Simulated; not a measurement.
# Which metal contacts 2H-WSTe? The Schottky-Mott estimate

If a metal and one layer of 2H-WSTe lined up by their vacuum levels alone, the barrier for electrons would be the work function less the affinity, and that for holes the ionisation energy less the work function. What does that give for common contact metals?

How it was computed: unnamed code, plane waves with PAW datasets (the program's set soft_2), PBE. Layers: cell and atoms relaxed with a dispersion term, band edges read against the vacuum level. Here the gap is 1.32 eV, the ionisation energy 4.32 eV and the affinity 3.00 eV, on the Te face, which meets the metal (the other face differs by +1.43 eV). Metals: relaxed slabs of 7 layers at the tabulated experimental lattice constant, Fermi-Dirac smearing of 0.1 eV, Ni with spin. Labels allow 0.1 eV either way.

The runs side by side:

```tsv
metal	work function (eV)	barrier for electrons (eV)	barrier for holes (eV)	by the rule
Sc(0001)	3.59	0.59	0.73	mid-gap
Al(111)	4.03	1.03	0.29	favours holes
Hf(0001)	4.33	1.33	−0.01	at the valence edge
Ti(0001)	4.37	1.37	−0.05	at the valence edge
Ag(111)	4.49	1.49	−0.17	no barrier for holes
Mo(110)	4.56	1.56	−0.24	no barrier for holes
Cu(111)	4.82	1.82	−0.50	no barrier for holes
W(110)	4.84	1.84	−0.52	no barrier for holes
Ru(0001)	5.01	2.01	−0.69	no barrier for holes
Ni(111)	5.06	2.06	−0.74	no barrier for holes
Pd(111)	5.24	2.24	−0.92	no barrier for holes
Au(111)	5.27	2.27	−0.95	no barrier for holes
Pt(111)	5.71	2.71	−1.39	no barrier for holes
```

What this shows: By the rule the Fermi level lies over the conduction edge for 0, inside the gap for 2 and under the valence edge for 11 of the 13 metals. The middle of the gap lies 3.66 eV under the vacuum level: metals with a smaller work function favour electrons, those with a larger one holes. Worked for Cu(111): 4.82 − 3.00 = 1.82 eV and 4.32 − 4.82 = −0.50 eV, which add up to the gap, 1.32 eV.

**Limits.** This is the limit without any interaction. A real contact lowers the metal's work function by compressing its electron tail, moves charge and can pin the Fermi level, so barriers at bonded contacts depend far less on the metal; van der Waals contacts come nearer to the rule. The layer is built from a prototype, and its stability was not tested. PBE gaps usually lie under quasiparticle gaps, which makes the two barriers together too small, and a missing barrier can be an artefact of that. Spin-orbit coupling is left out; in such layers it splits the valence bands and can move the edges by a tenth of an eV or more. The table is a selection: not every member that was run is listed.

Measured cost of this study's runs, whether or not they are used above, on shared hosts:

| run | level | formula | atoms | k-mesh | cutoff | hardware | runs | wall time |
| --- | --- | --- | --- | --- | --- | --- | --- | --- |
| cell relaxation | PBE-D3(BJ) | TeWS | 3 | 12×12×1 | 420 eV | 2 threads of Intel Xeon Platinum 8488C (Sapphire Rapids) | 1 | 38 s |
| SCF, bands and DOS | PBE-D3(BJ) | TeWS | 3 | 18×18×1 | 420 eV | 2 threads of Intel Xeon Platinum 8488C (Sapphire Rapids) | 1 | 10 s |
| SCF and bands | PBE-D3(BJ) | TeWS | 3 | 18×18×1 | 420 eV | 2 threads of Intel Xeon Platinum 8488C (Sapphire Rapids) | 2 | 12 s each |
| SCF | PBE | Sc | 7 | 14×14×1 | 420 eV to 1350 eV | 2 threads of Intel Xeon 6975P-C (Granite Rapids) | 3 | 40 s to 3.2 min each |
| SCF | LDA | Sc | 7 | 14×14×1 | 420 eV to 1061.2 eV | 2 threads of Intel Xeon 6975P-C (Granite Rapids) | 2 | 42 s to 3.1 min each |
| SCF | PBEsol | Sc | 7 | 14×14×1 | 420 eV | 2 threads of Intel Xeon 6975P-C (Granite Rapids) | 1 | 42 s |
| SCF | RPBE | Sc | 7 | 14×14×1 | 420 eV | 2 threads of Intel Xeon 6975P-C (Granite Rapids) | 1 | 43 s |
| SCF | r2SCAN | Sc | 7 | 14×14×1 | 500 eV | 2 threads of Intel Xeon 6975P-C (Granite Rapids) | 1 | 67 s |
| relaxation of atoms | PBE | Sc | 7 | 14×14×1 | 420 eV | 2 threads of Intel Xeon 6975P-C (Granite Rapids) | 1 | 50 s |
| SCF | PBE | Al | 7 | 16×16×1 | 420 eV to 570 eV | 2 threads of Arm Neoverse V2 | 3 | 8.6 to 12 s each |
| SCF | LDA | Al | 7 | 16×16×1 | 420 eV to 598.7 eV | 2 threads of Arm Neoverse V2 | 2 | 8.1 to 12 s each |
| SCF | PBEsol | Al | 7 | 16×16×1 | 420 eV | 2 threads of Arm Neoverse V2 | 1 | 7.6 s |
| SCF | RPBE | Al | 7 | 16×16×1 | 420 eV | 2 threads of Arm Neoverse V2 | 1 | 7.6 s |
| SCF | r2SCAN | Al | 7 | 16×16×1 | 500 eV | 2 threads of Arm Neoverse V2 | 1 | 16 s |
| relaxation of atoms | PBE | Al | 7 | 16×16×1 | 420 eV | 2 threads of Arm Neoverse V2 | 1 | 13 s |
| SCF | PBE | Hf | 7 | 15×15×1 | 420 eV to 1230 eV | 4 threads of Intel Xeon 6975P-C (Granite Rapids) | 3 | 51 s to 2.9 min each |
| SCF | LDA | Hf | 7 | 15×15×1 | 420 eV to 789.1 eV | 4 threads of Intel Xeon 6975P-C (Granite Rapids) | 2 | 45 to 48 s each |
| SCF | PBEsol | Hf | 7 | 15×15×1 | 420 eV | 4 threads of Intel Xeon 6975P-C (Granite Rapids) | 1 | 49 s |
| SCF | RPBE | Hf | 7 | 15×15×1 | 420 eV | 4 threads of Intel Xeon 6975P-C (Granite Rapids) | 1 | 49 s |
| SCF | r2SCAN | Hf | 7 | 15×15×1 | 500 eV | 4 threads of Intel Xeon 6975P-C (Granite Rapids) | 1 | 85 s |
| relaxation of atoms | PBE | Hf | 7 | 15×15×1 | 420 eV | 4 threads of Intel Xeon 6975P-C (Granite Rapids) | 1 | 2.8 min |
| SCF | PBE, spin-orbit | Hf | 7 | 15×15×1 | 420 eV | 4 threads of Intel Xeon 6975P-C (Granite Rapids) | 1 | 5.3 min |
| SCF | PBE | Ti | 7 | 16×16×1 | 420 eV to 1230 eV | 2 threads of Arm Neoverse N1 | 3 | 63 s to 7.6 min each |
| SCF | LDA | Ti | 7 | 16×16×1 | 420 eV to 1142.9 eV | 2 threads of Arm Neoverse N1 | 2 | 63 s to 6.5 min each |
| SCF | PBEsol | Ti | 7 | 16×16×1 | 420 eV | 2 threads of Arm Neoverse N1 | 1 | 62 s |
| SCF | RPBE | Ti | 7 | 16×16×1 | 420 eV | 2 threads of Arm Neoverse N1 | 1 | 60 s |
| SCF | r2SCAN | Ti | 7 | 16×16×1 | 500 eV | 2 threads of Arm Neoverse N1 | 1 | 2.1 min |
| relaxation of atoms | PBE | Ti | 7 | 16×16×1 | 420 eV | 2 threads of Arm Neoverse N1 | 1 | 3.1 min |
| SCF | PBE | various | 7 | 16×16×1 to 18×18×1 | 420 eV to 1800 eV | 4 threads of Arm Neoverse N1 | 24 | 37 s to 23 min each |
| SCF | LDA | various | 7 | 16×16×1 to 18×18×1 | 420 eV to 1251.7 eV | 4 threads of Arm Neoverse N1 | 16 | 36 s to 5.9 min each |
| SCF | PBEsol | various | 7 | 16×16×1 to 18×18×1 | 420 eV | 4 threads of Arm Neoverse N1 | 8 | 37 s to 1.7 min each |
| SCF | RPBE | various | 7 | 16×16×1 to 18×18×1 | 420 eV | 4 threads of Arm Neoverse N1 | 8 | 36 s to 1.7 min each |
| SCF | r2SCAN | various | 7 | 16×16×1 to 18×18×1 | 500 eV | 4 threads of Arm Neoverse N1 | 8 | 73 s to 3.1 min each |
| relaxation of atoms | PBE | various | 7 | 16×16×1 to 18×18×1 | 420 eV | 4 threads of Arm Neoverse N1 | 8 | 82 s to 4.4 min each |
| SCF | PBE, spin-orbit | various | 7 | 16×16×1 to 17×17×1 | 420 eV | 4 threads of Arm Neoverse N1 | 7 | 4.8 to 13 min each |
| SCF | PBE, spin-polarised | Ni | 7 | 19×19×1 | 420 eV to 1400 eV | 4 threads of Arm Neoverse N1 | 2 | 2.9 to 15 min each |
| SCF | LDA, spin-polarised | Ni | 7 | 19×19×1 | 420 eV to 1333.4 eV | 4 threads of Arm Neoverse N1 | 2 | 3.7 to 14 min each |
| SCF | PBEsol, spin-polarised | Ni | 7 | 19×19×1 | 420 eV | 4 threads of Arm Neoverse N1 | 1 | 2.9 min |
| SCF | RPBE, spin-polarised | Ni | 7 | 19×19×1 | 420 eV | 4 threads of Arm Neoverse N1 | 1 | 2.8 min |
| SCF | r2SCAN, spin-polarised | Ni | 7 | 19×19×1 | 500 eV | 4 threads of Arm Neoverse N1 | 1 | 34 min |
| relaxation of atoms | PBE, spin-polarised | Ni | 7 | 19×19×1 | 420 eV | 4 threads of Arm Neoverse N1 | 1 | 4.9 min |

[Logs are printed without paths, hosts, clocks, repeated set-up lines and the standing remarks that a program may print on its own settings, such as how far it seeks lower states.]
